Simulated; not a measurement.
# Phonon-limited resistivity of Ac (Fm-3m)

Question: is the lattice of Ac (Fm-3m) stable, and if so, what are its coupling constant and resistivity?

Program: an electronic-structure code. Level of theory: DFT PBEsol, scalar-relativistic, plane waves, PAW. Results are calculated unless marked as measured.

## Step 1: Starting point

Symmetry: Fm-3m, No. 225, cubic system. Conventional cell: a = 5.311 Å, b = 5.311 Å, c = 5.311 Å, α = 90.00°, β = 90.00°, γ = 90.00°. Ac has 12 Ac at 3.76 Å nearest.

As a file:

```cif
data_structure
_symmetry_space_group_name_H-M 'Fm-3m'
_symmetry_Int_Tables_number 225
_cell_length_a 5.3110
_cell_length_b 5.3110
_cell_length_c 5.3110
_cell_angle_alpha 90.000
_cell_angle_beta 90.000
_cell_angle_gamma 90.000
_cell_volume 149.81
loop_
_atom_site_label
_atom_site_type_symbol
_atom_site_symmetry_multiplicity
_atom_site_Wyckoff_symbol
_atom_site_fract_x
_atom_site_fract_y
_atom_site_fract_z
_atom_site_occupancy
Ac1 Ac 4 a 0.00000 0.00000 0.00000 1
```

## Step 2: Ground state at the measured cell

The cubic cell is held at the measured volume, so this step is a single point, with the mesh and smearing of its input.

Contents of input.yaml:

```yaml
crystal:
  lattice:
    - [0.0, 2.6555, 2.6555]
    - [2.6555, 0.0, 2.6555]
    - [2.6555, 2.6555, 0.0]
  atoms:
    - { symbol: Ac, position: [0.0, 0.0, 0.0] }
kpoints:
  mp_grid: { grid: [10, 10, 10] }
hamiltonian:
  xc: pbesol
scf:
  occupations: { method: gaussian, width: 0.1 }
output:
  forces: true
  stress: true
  eigenvalues: true
  write_density: true
  write_potential: true
  elf: true
  volumetric_format: npy
```

Command:

```console
$ dft run input.yaml --threads 4 --pin off --max-ram 10240MiB --backend cpu --events-out ev --progress --plain --runs-dir out
```

Numbers of over 12 decimals in the logs are rounded to 6 here.

What it wrote:

```text
Engine: dft, aarch64-unknown-linux-gnu
Pseudopotentials: kind: paw
Pseudopotential: Ac, paw, valence charge 21, recommended cutoff 590 eV (normal), Ac.paw
Functional definition: PBEsol
  exchange = pbesol_x
  correlation = pbesol_c
Crystal: 1 atoms, lattice volume = 37.451 Å³
Basis set: ecut = 590 eV, 1243 PW (Γ), exchange–correlation on 72×72×72 points (8 copies of the dense FFT grid, shifted against one another)
Bands: 15, of which v1, the nominal top of the filled ones, is band 11 counted from 1 (10 counted from 0)
Symmetry: 48 space group operations
Space group: Fm-3m (ITA 225), of the structure as read, at distance tolerance 3.3e-5 Å
k-points: 47 of 1000
Non-local potential: Ac, projectors of the file, l = 0: 3, l = 1: 3, l = 2: 3, l = 3: 3
PAW form: soft (Blöchl's): semilocal exchange-correlation on the pseudo side does not see the compensation charge
PAW frozen core: Ac, regenerated for the run's functional, and the local potential with it (the file was generated under x = pbe(κ = 0.804, μ = 0.219515), c = pbe(β = 0.066725))
PAW one-centre angular grid: Ac, 590 points (default); XC on 64 Gauss nodes
Initial density: superposition of atomic densities (chi_scale 0.1, normalization cell)
Initial wavefunctions: pseudopotential atomic-orbital guess
Functional: x = pbesol(κ = 0.804, μ = 0.123457), c = pbesol(β = 0.046)
SCF iter   1: F=—  HF=-15858.365270 eV  |F-HF|=—  |Δ(HF+E_count)|=         —  Δρ=1.23e-2  dr2=8.64e-2  ethr=3.10e-3  ⟨swp⟩=8.0  Hψ=4694  notcnv=0
preconditioner: auto → Kerker (q_TF=auto, 2.478 Å⁻¹)  [metal: Δε(μ)=0.028 eV  Ē_g=13.077 eV  σ=0.100 eV  W_gap=0.16  n_scr=14 (ndim 8)  ℏωp=18.2 eV  f_vac=0.000  D(μ)=1.75/eV (n_scr^D=14)]
SCF iter   2: F=—  HF=-15858.340832 eV  |F-HF|=—  |Δ(HF+E_count)|=   2.44e-2  Δρ=7.51e-3  dr2=3.48e-2  ethr=4.12e-4  ⟨swp⟩=2.1  Hψ=1278  notcnv=0  defer=13
SCF iter   3: F=—  HF=-15858.325022 eV  |F-HF|=—  |Δ(HF+E_count)|=   1.58e-2  Δρ=1.39e-3  dr2=5.46e-4  ethr=1.66e-4  ⟨swp⟩=2.8  Hψ=1194  notcnv=0  defer=13
SCF iter   4: F=—  HF=-15858.324912 eV  |F-HF|=—  |Δ(HF+E_count)|=   1.10e-4  Δρ=3.38e-4  dr2=2.20e-5  ethr=2.60e-6  ⟨swp⟩=2.4  Hψ=1142  notcnv=0  defer=13
SCF iter   5: F=—  HF=-15858.324903 eV  |F-HF|=—  |Δ(HF+E_count)|=   8.58e-6  Δρ=7.17e-5  dr2=1.08e-6  ethr=1.05e-7  ⟨swp⟩=3.0  Hψ=1264  notcnv=0  defer=12
SCF iter   6: F=-15858.324903 eV  HF=-15858.324903 eV  |F-HF|=6.88e-10  |Δ(HF+E_count)|=   3.76e-7  Δρ=1.13e-5  dr2=2.94e-8  ethr=4.76e-10  ⟨swp⟩=13.7  Hψ=6960  notcnv=0
SCF 1 converged in 6 iterations: F = -15858.324903 eV  dr2 = 2.94e-8
  Residual-converged pass: ⟨swp⟩=1.0  Hψ=895  notcnv=0  max |occ|·‖R‖ = 6.9e-9 eV (tolerance 1.0e-8 eV)  dr2=2.94e-8  dr2_onsite=7.35e-11  max |Δocc| = 3.1e-11
  greatest PAW one-centre occupation: 0.994 electrons in one spin orbital (limit 2), on the Ac atom at site 0 (counted from 0), in its partial waves of l = 2
SCF converged after 6 iterations
Free energy (F): -15858.324903 eV
Harris-Foulkes:  -15858.324903 eV  (|F-HF|=6.88e-10)
Internal energy: -15858.316178 eV  (E = F + TS)
E sigma→0 (E₀):  -15858.320540 eV
Entropy (-TS):   -0.008725 eV (-8.725 meV/atom)
Fermi energy:    15.343935 eV
--- Per-component energies (eV) ---
  E_band       = -584.455542
  E_kinetic    = 398.775440
  E_local      = -3158.871638  (includes V_loc(G=0)·N_el)
  E_nonlocal   = 634.499009
  E_hartree    = 1101.680875
  E_xc         = -614.260037
  E_vxc        = -224.560992  (∫ρ·V_xc dr)
  E_paw        = -11479.370029  (= ΣΔE_a)
  E_vpaw       = -437.656786  (= ΣTr[D̂ρ^β])
  E_aug_tail   = 0.000800  (compensation charges beyond the density's cutoff)
  E_ewald      = -2741.008407
  E_core_change = 0.237809  (= ΣΔE_core)
  E_smearing   = -0.008725  (= −TS)
  E_closure    = 0.000000  (closes the sum)
  Σ components = -15858.324903   (vs F -15858.324903, Δ=0.00e0)
--- Forces (eV/Å), atoms counted from 1 ---
  atom   1  Ac     0.00000000     0.00000000     0.00000000
  max |Σ_I F_I| component: 1.31e-31 eV/Å
--- Stress (GPa, compression-positive) ---
        4.000635       0.000000       0.000000
       -0.000000       4.000635      -0.000000
       -0.000000       0.000000       4.000635
  P = ⅓ Tr σ = 4.0006 GPa (40.006 kbar)
--- Band table (eV; the first three rows and the last of 47) ---
  k-point 0: bands = [... 7 lower, 1.3007, 1.3007, 11.0434, 17.0308, 17.0308, 17.0308, 17.7561, 19.4619]
  k-point 1: bands = [... 7 lower, 1.2725, 1.2725, 11.4506, 16.3565, 17.1394, 17.1394, 18.5612, 19.0516]
  k-point 2: bands = [... 7 lower, 1.1999, 1.1999, 12.3448, 15.9239, 17.2725, 17.2725, 18.6527, 18.7332]
  k-point 46: bands = [... 7 lower, 0.0314, 0.4463, 14.1865, 15.2385, 16.9194, 17.3895, 19.9578, 20.0090]
```

Run time: 0.94 s. Hardware: 4 threads of Arm Neoverse V2, shared host; peak memory 0.4 GiB.

The column dr2 measures how far the density is from self-consistency, as an energy; F and HF (Harris–Foulkes) agree once it is small.

Numbers from this step:

* pressure: 4.001 GPa
* volume per atom: 37.45 Å³
* metallic on mesh: yes
* gap on the k-mesh: 0 eV

Electrostatic potential energy in the ac plane of the conventional cell at fractional y = 0.000, with atoms of Ac within 0.2 Å of it. With pseudopotentials it is smooth inside the atoms' cores, unlike the true potential.

Ten even steps from '_' (-115 eV) to '@' (19 eV), each cell a mean:
```
**__++%%@@@@@@@@@@@@@@@@##..--
..==##@@@@@@@@@@@@@@@@@@%%**::
##%%@@@@@@@@@@@@@@@@@@@@@@%%%%
@@@@@@@@@@@@@@%%@@@@@@@@@@@@@@
@@@@@@@@@@%%##****%%@@@@@@@@@@
@@@@@@@@%%##....__==%%@@@@@@@@
@@@@@@@@%%==..@@**__##@@@@@@@@
@@@@@@@@%%++__**--..##@@@@@@@@
@@@@@@@@@@##==..::**%%@@@@@@@@
@@@@@@@@@@@@%%##%%%%@@@@@@@@@@
%%@@@@@@@@@@@@@@@@@@@@@@@@@@@@
**##%%@@@@@@@@@@@@@@@@@@@@%%**
__..##%%@@@@@@@@@@@@@@@@%%==__
@@..++%%@@@@@@@@@@@@@@@@##__**
```
Columns run along a (5.3 Å; values clipped at the 3rd and 97th percentile), rows up along c (5.3 Å), edges of the conventional cell, whose origin can differ from the input's. Atoms in or near the plane, at fractional coordinates: Ac at (0.00, 0.00), Ac at (0.50, 0.50).

Valence density in the ac plane of the conventional cell at fractional y = 0.000, with atoms of Ac within 0.2 Å of it. It is the smooth field of the valence electrons, not physical close to the nuclei.

Ten steps, logarithmic in the rise over the least value, from '0' (0 e/Å³) to '9' (19 e/Å³), each cell a mean:
```
874200000001368
653100000001246
321000000000123
100000121100001
000012444310000
000024687531000
000025898631000
000024788631000
000013566420000
000001233210000
210000011000011
432100000000134
764200000001357
985200000001368
```
Columns run along a (5.3 Å), rows up along c (5.3 Å), edges of the conventional cell, whose origin can differ from the input's. Atoms in or near the plane, at fractional coordinates: Ac at (0.00, 0.00), Ac at (0.50, 0.50).

ELF in the ac plane of the conventional cell at fractional y = 0.000, with atoms of Ac within 0.2 Å of it. It is the smooth field of the valence electrons, not physical close to the nuclei.

Values, 14 rows by 15 columns, each cell a mean:
```
0.08 0.36 0.64 0.48 0.23 0.28 0.45 0.54 0.50 0.36 0.22 0.34 0.61 0.53 0.16
0.51 0.62 0.60 0.36 0.20 0.25 0.33 0.35 0.34 0.29 0.21 0.26 0.50 0.63 0.55
0.60 0.54 0.38 0.21 0.17 0.19 0.21 0.22 0.22 0.20 0.18 0.18 0.29 0.47 0.58
0.30 0.25 0.19 0.16 0.17 0.24 0.36 0.43 0.41 0.31 0.20 0.16 0.18 0.23 0.28
0.25 0.25 0.22 0.18 0.27 0.50 0.63 0.63 0.63 0.57 0.38 0.21 0.19 0.23 0.25
0.45 0.39 0.26 0.22 0.43 0.64 0.52 0.30 0.39 0.61 0.55 0.29 0.22 0.33 0.43
0.57 0.46 0.27 0.25 0.52 0.62 0.25 0.02 0.09 0.49 0.62 0.35 0.22 0.37 0.54
0.54 0.44 0.27 0.24 0.49 0.63 0.33 0.08 0.17 0.55 0.61 0.33 0.22 0.36 0.51
0.35 0.32 0.24 0.20 0.37 0.59 0.60 0.51 0.56 0.64 0.49 0.25 0.21 0.30 0.35
0.22 0.21 0.19 0.17 0.22 0.39 0.54 0.60 0.58 0.47 0.28 0.17 0.18 0.20 0.22
0.43 0.37 0.25 0.17 0.16 0.20 0.26 0.30 0.28 0.22 0.17 0.16 0.20 0.31 0.41
0.63 0.62 0.49 0.27 0.18 0.21 0.24 0.25 0.25 0.23 0.19 0.20 0.38 0.59 0.64
0.31 0.51 0.62 0.42 0.22 0.26 0.39 0.45 0.43 0.33 0.22 0.29 0.57 0.62 0.39
0.02 0.26 0.62 0.51 0.25 0.28 0.47 0.57 0.54 0.37 0.22 0.36 0.62 0.48 0.07
```
Columns run along a (5.3 Å), rows up along c (5.3 Å), edges of the conventional cell, whose origin can differ from the input's. Atoms in or near the plane, at fractional coordinates: Ac at (0.00, 0.00), Ac at (0.50, 0.50).

## Step 3: Ground state at the measured cell

The cubic cell is held at the measured volume, so this step is a single point, with the mesh and smearing of its input.

Edit input.yaml of step 2 so:

```diff
@@ -12,3 +12,3 @@
 scf:
-  occupations: { method: gaussian, width: 0.1 }
+  occupations: { method: methfessel_paxton, width: 0.2 }
 output:
```

What it wrote:

```text
[the first part of the log is left out]
Internal energy: -15858.318284 eV  (E = F + TS)
E sigma→0 (E₀):  -15858.319694 eV
Entropy (-TS):   -0.001880 eV (-1.880 meV/atom)
Fermi energy:    15.353337 eV
[...]
--- Stress (GPa, compression-positive) ---
        3.970246       0.000000       0.000000
        0.000000       3.970246       0.000000
        0.000000      -0.000000       3.970246
  P = ⅓ Tr σ = 3.9702 GPa (39.702 kbar)
--- Band table (eV; the first three rows and the last of 47) ---
[...]
```

The job ended after 0.94 s (4 threads; peak memory 0.4 GiB).

This step gave:

```yaml
pressure: 3.970 GPa
```

Electrostatic potential energy in the ac plane of the conventional cell at fractional y = 0.000, with atoms of Ac within 0.2 Å of it. With pseudopotentials it is smooth inside the atoms' cores, unlike the true potential.

Values in eV, 14 rows by 15 columns, each cell a mean:
```
 -27 -115  -35    2   12   16   18   18   18   17   15    8  -10  -93  -71
 -96  -52   -8    7   14   16   17   17   17   17   15   11    0  -25  -83
  -9   -2    6   12   14   15   15   14   14   15   15   14    9    2   -6
  10   11   13   14   14   11    7    4    6    9   13   14   14   12   10
  16   16   16   14   10    1  -15  -34  -26   -6    6   13   15   16   16
  18   18   16   13    4  -19  -98 -100 -110  -52   -4   10   15   17   18
  19   18   16   12    0  -49  -96   11  -30 -105  -12    8   15   17   18
  18   18   16   12    1  -38 -114  -27  -73  -89   -9    8   15   17   18
  17   17   16   14    7   -8  -55  -97  -81  -24    1   11   15   17   17
  14   15   15   14   12    6   -2   -9   -6    2   10   14   15   15   14
   4    7   11   14   14   13   11   10   10   12   14   14   12    9    5
 -34  -15    1   10   14   16   16   16   16   16   15   13    6   -6  -26
-101  -94  -18    5   13   16   18   18   18   17   15   10   -4  -53 -111
   9  -99  -47    0   12   16   18   19   18   17   15    7  -13 -109  -23
```
Columns run along a (5.3 Å; values clipped at the 3rd and 97th percentile), rows up along c (5.3 Å), edges of the conventional cell, whose origin can differ from the input's. Atoms in or near the plane, at fractional coordinates: Ac at (0.00, 0.00), Ac at (0.50, 0.50).

Valence density in the ac plane of the conventional cell at fractional y = 0.000, with atoms of Ac within 0.2 Å of it. It is the smooth field of the valence electrons, not physical close to the nuclei.

Values in e/Å³, 14 rows by 15 columns, each cell a mean:
```
11  7  2  0  0  0  0  0  0  0  0  0  1  4  9
 4  2  1  0  0  0  0  0  0  0  0  0  1  1  4
 1  1  0  0  0  0  0  0  0  0  0  0  0  0  1
 0  0  0  0  0  0  0  0  0  0  0  0  0  0  0
 0  0  0  0  0  1  1  2  1  1  0  0  0  0  0
 0  0  0  0  0  1  4  8  6  2  1  0  0  0  0
 0  0  0  0  1  2  9 19 11  5  1  0  0  0  0
 0  0  0  0  1  2  7 11 10  4  1  0  0  0  0
 0  0  0  0  0  1  2  4  3  1  1  0  0  0  0
 0  0  0  0  0  0  1  1  1  0  0  0  0  0  0
 0  0  0  0  0  0  0  0  0  0  0  0  0  0  0
 2  1  1  0  0  0  0  0  0  0  0  0  0  1  1
 8  4  1  0  0  0  0  0  0  0  0  0  1  2  7
19  8  2  1  0  0  0  0  0  0  0  0  1  5 11
```
Columns run along a (5.3 Å), rows up along c (5.3 Å), edges of the conventional cell, whose origin can differ from the input's. Atoms in or near the plane, at fractional coordinates: Ac at (0.00, 0.00), Ac at (0.50, 0.50).

ELF in the ac plane of the conventional cell at fractional y = 0.000, with atoms of Ac within 0.2 Å of it. It is the smooth field of the valence electrons, not physical close to the nuclei.

Ten even steps from '_' (0.02) to '@' (0.64), each cell a mean:
```
..++@@##--==**%%##++--++@@%%::
##@@@@++::--++++++==----##@@%%
@@%%++--::::------::::::==##@@
==--::::::--++****==::::::--==
------::==##@@@@@@%%++--::----
****----**@@%%==++@@%%==--++**
%%##==--%%@@--__..##@@++--++%%
%%**==--##@@++..::%%@@++--++##
++==--::++@@@@##%%@@##----==++
----::::--++%%@@@@##==::::::--
**++--::::::--====--::::::==**
@@@@##==::----------::::++@@@@
==##@@**----++****++--==%%@@++
__--@@##--==##%%%%++--++@@##__
```
Columns run along a (5.3 Å), rows up along c (5.3 Å), edges of the conventional cell, whose origin can differ from the input's. Atoms in or near the plane, at fractional coordinates: Ac at (0.00, 0.00), Ac at (0.50, 0.50).

Against step 2 (now occupations Methfessel-Paxton and smearing width 0.2 eV), the free energy moves by +4.7 meV an atom.

## Step 4: Phonons: q 2×2×2, k 6×6×6

Couplings are defined for a stable lattice alone, so phonons come first.

input.yaml, the sections that differ from step 3:

```yaml
kpoints:
  mp_grid: { grid: [6, 6, 6] }
output:
  eigenvalues: true
phonons:
  method: dfpt
  qmesh: [2, 2, 2]
  temperatures: { t_max: 400, t_step: 50 }
  qpath:
    path:
      - [[0.0, 0.0, 0.0], [0.5, 0.0, 0.5], [0.625, 0.25, 0.625]]
      - [[0.375, 0.375, 0.75], [0.0, 0.0, 0.0], [0.5, 0.5, 0.5], [0.5, 0.25, 0.75], [0.5, 0.0, 0.5]]
    npoints: 10
  masses: [{ species: Ac, mass: 227.028 }]
# crystal, hamiltonian, scf: as in step 3
```

What it wrote:

```text
[...]
Crystal: 1 atoms, lattice volume = 37.451 Å³
Basis set: ecut = 590 eV, 1243 PW (Γ), exchange–correlation on 72×72×72 points (8 copies of the dense FFT grid, shifted against one another)
Bands: 15, of which v1, the nominal top of the filled ones, is band 11 counted from 1 (10 counted from 0)
Symmetry: 48 space group operations
k-points: 16 of 216
[...]
SCF iter   1: F=—  HF=-15858.365898 eV  |F-HF|=—  |Δ(HF+E_count)|=         —  Δρ=1.28e-2  dr2=8.85e-2  ethr=3.10e-3  ⟨swp⟩=7.8  Hψ=1536  notcnv=0
[...]
SCF iter   7: F=-15858.326451 eV  HF=-15858.326451 eV  |F-HF|=9.09e-12  |Δ(HF+E_count)|=  9.09e-11  S|Δr|=    0.00e0  Δρ=1.40e-7  dr2=2.60e-12  ethr=1.00e-12  ⟨swp⟩=9.9  Hψ=1730  notcnv=0
SCF 1 converged in 7 iterations: F = -15858.326451 eV  dr2 = 2.60e-12
[...]
NSCF: frozen V_eff on 16 k-points
[...]
DFPT response loops at q = (0, 0, 0) (fractional): preconditioner auto → Kerker (q_TF=auto, 2.478 Å⁻¹) (partly filled bands, converged f_vac=0.000); β = 1.00, the filter's whole step (`scf.mixing.beta` (0.50) is not read by the response loops under this deck's `scf.mixing.preconditioner`; to damp them name `kerker` or `kerker_dos`, under which they read `scf.mixing.beta`, and type it under 1.00, their step now; both keys bind the ground state too); Broyden in place of MSR1
[...]
SCF converged after 7 iterations
Stability not checked: this state was not tested for a lower state beside it, because cold or Methfessel-Paxton smearing, or corrected tetrahedra, fill the levels in a way that the test cannot read (fill_not_monotonic; see scf.lower_state_search)
Free energy (F): -15858.326451 eV
[...]
Internal energy: -15858.330436 eV  (E = F + TS)
E sigma→0 (E₀):  -15858.327447 eV
Entropy (-TS):   0.003985 eV (3.985 meV/atom)
Fermi energy:    15.262259 eV
[...]
--- Band table (eV; the first three rows and the last of 16) ---
  k-point 0: bands = [... 7 lower, 1.3178, 1.3178, 11.0429, 17.0451, 17.0451, 17.0451, 17.7818, 19.4699]
  k-point 1: bands = [... 7 lower, 1.2445, 1.2445, 12.0390, 16.0017, 17.2674, 17.2674, 18.7700, 18.7828]
  k-point 2: bands = [... 7 lower, 1.1030, 1.1030, 12.9877, 16.8786, 17.0017, 17.0017, 18.1443, 19.2095]
  k-point 15: bands = [... 7 lower, 0.1729, 0.4726, 13.8424, 14.7884, 17.5347, 17.8869, 19.9345, 20.0255]
--- Phonons (Γ-DFPT): 1 representative perturbation + reference (Σ response iterations 3) ---
  ASR residual: 4.851e-4 → 0.000e0 eV/Å²; symmetrization residual: 6.791e-11 eV/Å²
  ASR residual per site (eV/Å²): 4.85e-4
  Γ frequencies (cm⁻¹): 0.00 0.00 0.00
--- Phonons (arbitrary-q DFPT): 3 irreducible q on the 2×2×2 mesh ---
  q = [0.0000, 0.0000, 0.0000] (star 1, of the zone-centre solve; hermiticity 2.46e-9, symmetrization 1.40e-7): -0.00 -0.00 0.00
  q = [0.0000, 0.0000, -0.5000] (star 4, 1 solved perturbation on 68 of 216 k-point pairs; hermiticity 4.63e-13, symmetrization 2.91e-11): 43.80 43.80 70.55
  q = [0.0000, -0.5000, -0.5000] (star 3, 2 solved perturbations in 76 linear systems a pass and spin channel, the states on 46 of 216 k-point pairs; hermiticity 9.79e-13, symmetrization 6.23e-12): 80.72 80.72 85.77
  sum rule: each row above includes the acoustic sum rule's correction from the zone centre's row sums; it moved no ω² by more than (0.76 cm⁻¹)²
  mesh force constants: q→R imaginary residual 0.00e0; ASR residual 4.851e-4 → 0.000e0 eV/Å²; symmetrization residual 1.056e-15 eV/Å²
  interpolated dispersion: 62 rows × 3 modes
  density of states and harmonic sums: on the 20×20×20 q-mesh, interpolated from the force constants of a 2×2×2 supercell (no non-analytic term)
  largest difference from the sums on the solved wave vectors: F 2.56e-2 eV, S 9.63e-5 and C_V 3.23e-5 eV/K
  zero-point energy: 0.011443 eV/cell   skipped modes (ω ≤ 0): 3   left out of the sums: 1.25e-4 of the cell's modes: C_V's classical limit lies that fraction below 3 k_B per atom; for a crystal, a wire or a layer, F and S can be off by more, and a phonons.interpolated_qmesh denser along its periods is the remedy for the sampling
```

It took 5.5 s on 4 threads; peak memory 0.66 GiB.

This step gave:

* zero point energy: 0.01144 eV/cell
* share of imaginary modes in the plain interpolation between solved wavevectors: 0
* highest frequency, solved or plainly interpolated: 85.8 cm⁻¹
* Debye temperature (second moment): 118 K

Solved on the 2×2×2 mesh alone; all other wavevectors are interpolated. Phonon branches along the path, in cm⁻¹:

```csv
point,branch 1,branch 2,branch 3
Γ,0,0,0
halfway,50,50,54
X,81,81,86
halfway,79,80,84
U,72,79,79
jump to K,72,79,79
halfway,38,48,57
Γ,0,0,0
halfway,31,31,50
L,44,44,71
halfway,60,64,76
W,76,79,79
halfway,78,79,83
X,81,81,86
```

The phonon branches as a text plot (rows in cm⁻¹):

```
     84 |           *****                                     ***
     80 |         *********                             *********
     77 |         **   **  *                          ** *****
     73 |        *       ****                      ***  **
     70 |        *          ***                 ***    **
     66 |       *          *                   *       *
     63 |                   ****              *       *
     59 |       *                                    **
     55 |      *             ****            *       *
     52 |      *                                    *
     48 |                       **          *      *
     45 |    **                *                ***
     41 |    **                            *   *
     38 |                       ****          *
     34 |   *                                *
     30 |   *                    ***      * *
     27 |                           *      *
     23 |                         **     *
     20 |  *                        *     *
     16 |                           *
     13 |                            *  **
      9 | *                          *
      5 |                               *
      2 |*                            **
         Γ           X  U|K            Γ         L        W     X
```

Lowest modes at the softest wavevector of the mesh. Modes at q = (0.000, 0.000, 0.500):

```csv
mode,frequency (cm⁻¹)
1,43.8
2,43.8
3,70.6
```

Displacements in mode 2 (43.8 cm⁻¹), the largest set to 1, in the home cell:
```
Ac1 -0.36  1.00  0.64
```

Displacements in mode 3 (70.6 cm⁻¹), the largest set to 1, in the home cell:
```
Ac1 -1.00 -1.00  1.00
```

Among the solved wavevectors the lowest mode, translations apart, is 43.8 cm⁻¹, so these are real on this k mesh.

(Continued in part 2 of 4.)

[Logs are printed without paths, hosts, clocks, repeated set-up lines and the standing remarks that a program may print on its own settings, such as how far it seeks lower states.]

[Hosts, paths, dates, database ids (printed as entryN), source tags and the programs' standing remarks are cut or masked in the printed files.]
